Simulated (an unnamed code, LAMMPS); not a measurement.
# A ladder of settings on free surface of ionic liquid ethylammonium methanesulfonate at 400 K (95 atoms), part 4 of 4

One fixed geometry of free surface of ionic liquid ethylammonium methanesulfonate at 400 K (95 atoms) is solved on a ladder of settings. A setting counts as converged where the r.m.s. difference of forces stays under 1 % of the r.m.s. force.

unnamed code; Kohn-Sham DFT, PBE+D3(BJ), PAW (set soft_2), plane waves.

The cell: 15 C, 5 N, 55 H, 5 S and 15 O. The network of contacts between molecules at the start is that of the classical potential that made the cell. Beside vacuum, support functions can miss their usual error bounds without a warning. Only the Γ point is sampled, in a cell whose shortest periodic width is 9 Å.

So far. Step 8 (Support functions high): The refusal is over memory: the job needs 9.52 GiB where 8.00 GiB were allowed. Step 9 (Changed: crystal.symmetry.detect = false): Forces differ from the reference by 0.001 meV/Å r.m.s., 0 % of their size.

### Step 12. Structure statistics

Bonds and neighbours are counted at the geometry of the runs.

Normalised to the volume that the atoms fill. g(r), total and by pair (bins of 0.2 Å):

| r (Å) | total | H-H | H-C | H-O | H-N | H-S | C-C |
| --- | --- | --- | --- | --- | --- | --- | --- |
| 0.90 | 0.34 | 0.00 | 0.00 | 0.00 | 5.55 | 0.00 | 0.00 |
| 1.10 | 4.72 | 0.00 | 19.45 | 0.00 | 19.09 | 0.00 | 0.00 |
| 1.30 | 0.00 | 0.00 | 0.00 | 0.00 | 0.00 | 0.00 | 0.00 |
| 1.50 | 1.35 | 0.27 | 0.00 | 0.00 | 0.00 | 0.00 | 9.56 |
| 1.70 | 1.53 | 3.46 | 0.00 | 1.40 | 0.00 | 0.00 | 0.00 |
| 1.90 | 0.84 | 1.49 | 0.32 | 1.02 | 0.45 | 0.00 | 0.00 |
| 2.10 | 1.07 | 0.30 | 3.98 | 0.26 | 3.26 | 0.00 | 0.00 |
| 2.30 | 1.02 | 1.24 | 0.94 | 0.10 | 0.67 | 3.56 | 0.00 |
| 2.50 | 1.23 | 1.31 | 0.18 | 1.12 | 1.11 | 1.13 | 0.00 |
| 2.70 | 0.95 | 1.02 | 0.73 | 1.19 | 0.74 | 0.48 | 0.00 |
| 2.90 | 0.74 | 0.65 | 0.35 | 1.69 | 0.44 | 0.84 | 0.00 |
| 3.10 | 0.91 | 1.12 | 0.43 | 1.58 | 0.36 | 1.62 | 0.00 |
| 3.30 | 0.84 | 0.63 | 0.70 | 1.84 | 0.65 | 0.33 | 0.00 |
| 3.50 | 1.04 | 0.94 | 0.67 | 1.65 | 1.29 | 1.75 | 0.34 |
| 3.70 | 0.83 | 0.79 | 0.60 | 1.11 | 0.76 | 1.02 | 0.93 |
| 3.90 | 0.79 | 0.72 | 0.93 | 0.58 | 0.45 | 1.26 | 0.29 |
| 4.10 | 0.99 | 0.78 | 0.91 | 1.19 | 0.74 | 0.63 | 0.99 |
| 4.30 | 0.97 | 0.99 | 0.80 | 1.14 | 0.86 | 1.25 | 0.68 |
| 4.50 | 1.05 | 0.85 | 0.96 | 1.07 | 1.22 | 2.11 | 0.85 |
| 4.70 | 0.98 | 0.86 | 0.85 | 1.04 | 1.21 | 1.51 | 1.57 |
| 4.90 | 1.06 | 1.01 | 0.74 | 1.20 | 1.03 | 0.95 | 1.27 |
| 5.10 | 1.01 | 0.95 | 0.97 | 1.16 | 1.21 | 0.88 | 1.16 |
| 5.30 | 1.15 | 0.99 | 1.23 | 0.94 | 1.20 | 1.27 | 0.93 |
| 5.50 | 1.05 | 0.94 | 1.18 | 1.10 | 1.10 | 0.70 | 1.43 |
| 5.70 | 0.94 | 0.91 | 0.91 | 0.94 | 0.97 | 0.92 | 1.20 |
| 5.90 | 0.89 | 0.92 | 0.98 | 0.71 | 1.12 | 1.16 | 0.87 |
| 6.10 | 0.88 | 0.91 | 1.11 | 0.71 | 0.94 | 0.95 | 1.04 |
| 6.30 | 0.89 | 0.88 | 0.86 | 0.79 | 0.93 | 0.67 | 1.52 |

Bonds by pair of elements; cutoffs follow the first minimum of g(r), held within bounds set by covalent radii, and pairs that aren't listed don't count as bonded:

```
pair A-B  cutoff (Å)  bonds  mean length (Å)  spread (Å)  shortest (Å)  B about A  A about B
     H-C        1.34     40             1.10        0.04          1.01      0.727       2.67
     H-N        1.27     15             1.04       0.032         0.978      0.273          3
     C-C        1.85      5             1.50       0.039          1.44      0.667      0.667
     C-N        1.79      5             1.48       0.048          1.42      0.333          1
     C-S        2.21      5             1.78       0.041          1.73      0.333          1
     O-S        1.93     15             1.45        0.03          1.42          1          3
```

How many atoms have how many bonded neighbours:

```
element  mean   1   4
      C     4   0  15
      H     1  55   0
      N     4   0   5
      O     1  15   0
      S     4   0   5
```

For some of the pairs, g(r) has its first main peak near 1.75 Å (H-H), 1.10 Å (H-C), 1.78 Å (H-O), 1.03 Å (H-N), 2.38 Å (H-S) and 1.50 Å (C-C). With the cutoffs above, all C atoms have 4, all H atoms have 1, all N atoms have 4 and all O atoms have 1 bonded neighbour.

The surroundings of S65, which bears the longest force, nearest first, numbered as they follow in the input and with coordinates relative to it.

```
atom      x      y      z  distance (Å)  bonds  Löwdin charge (e)     Fx     Fy  Fz (eV/Å)
 S65   0.00   0.00   0.00          0.00      4               2.32   0.84  -5.26       0.96
 O67  -0.35   0.23  -1.37          1.44      1              -0.82  -1.47   1.54      -2.37
 O68   0.62   1.11   0.69          1.44      1              -0.79  -0.59   1.55       0.82
 O66  -1.04  -0.86   0.73          1.54      1              -0.82   1.36   2.02      -0.60
 C64   1.38  -1.19  -0.31          1.85      4              -0.67  -0.54  -0.93       2.84
 H69   0.88  -2.03  -0.76          2.34      1               0.20  -0.25  -0.34      -0.52
 H71   1.78  -1.62   0.68          2.50      1               0.20  -0.34   0.79      -1.01
 H70   2.18  -0.85  -0.93          2.52      1               0.20   0.39   0.67      -0.47
```

The column of bonds counts only the pairs H-C within 1.34 Å, H-N within 1.27 Å, C-C within 1.85 Å, C-N within 1.79 Å, C-S within 2.21 Å, O-S within 1.93 Å; other neighbours, such as metal atoms beside each other in a compound, aren't counted, and periodic images can show an atom twice.

### Step 13. What came out

```json
{
 "free energy per atom": "-206.1848 eV/atom",
 "r.m.s. force component": "1.226 eV/Å",
 "gap (highest filled to lowest empty level)": "4.181 eV",
 "wall time of the 5 DFT runs": "5.4 min"
}
```

In words: Tightening the reference moves its forces by 0.29 % with cutting off the images along the normal, within the tolerance. No finished run tests a higher cutoff or a denser k-mesh on its own, so convergence there is open. Of the other numerical variants, crystal.symmetry.detect = false (0 %) and support functions medium (0.48 %) stay within 1 % of the reference. The change to functional HSE06+D3(BJ) moves the forces by 308 meV/Å r.m.s. (25 %). At 95 atoms the run with support functions medium takes roughly 9.0 times the time of plane waves (whose run also made extra analyses, so the like-for-like ratio is larger), in 17 SCF cycles against 9. In energy the support functions at preset levels lie below plane waves at 420 eV. Their grid holds more waves than that cutoff, so part of the difference is likely the reference's own basis error. The gap changes by +1.44 eV with HSE06 (besides, the parameters of the dispersion term change with the functional).

In the run with isolated slab (cell lengthened by the program): the potential stands 5.30 eV above the highest filled level over the upper face and 5.10 eV under the lower one, a reading of the ionisation potential at this level; the difference is the slab's dipole. In the reference run: between filled and empty levels lie 4.18 eV (at Γ alone); a semilocal functional tends to put such gaps too low. With the cutoffs above, all C atoms have 4, all H atoms have 1, all N atoms have 4 and all O atoms have 1 bonded neighbour.

**Limits.** The force components of 1.2 eV/Å r.m.s. come partly from thermal motion and partly from the difference between the classical potential and DFT, above all in bond lengths inside molecules.

Measured cost of this study's runs, whether or not they are used above (H11C3SNO3, 95 atoms), on shared hosts:

| program | run | level | k-mesh | cutoff | hardware | runs | wall time |
| --- | --- | --- | --- | --- | --- | --- | --- |
| unnamed code | SCF and DOS | PBE+D3(BJ) | 1×1×1 | 420 eV | 4 threads of Arm Neoverse V2 | 3 | 13 to 33 s each |
| unnamed code | SCF and DOS | PBE+D3(BJ), medium-accuracy support functions | 1×1×1 | 464 eV | 4 threads of Arm Neoverse V2 | 1 | 2 min |
| unnamed code | SCF and DOS | HSE06+D3(BJ) | 1×1×1 | 420 eV | 4 threads of Arm Neoverse V2 | 1 | 2.4 min |

[Logs are printed without paths, hosts, clocks, repeated set-up lines and the standing remarks that a program may print on its own settings, such as how far it seeks lower states.]

[Hosts, paths, dates, database ids (printed as entryN), source tags and the programs' standing remarks are cut or masked in the printed files.]
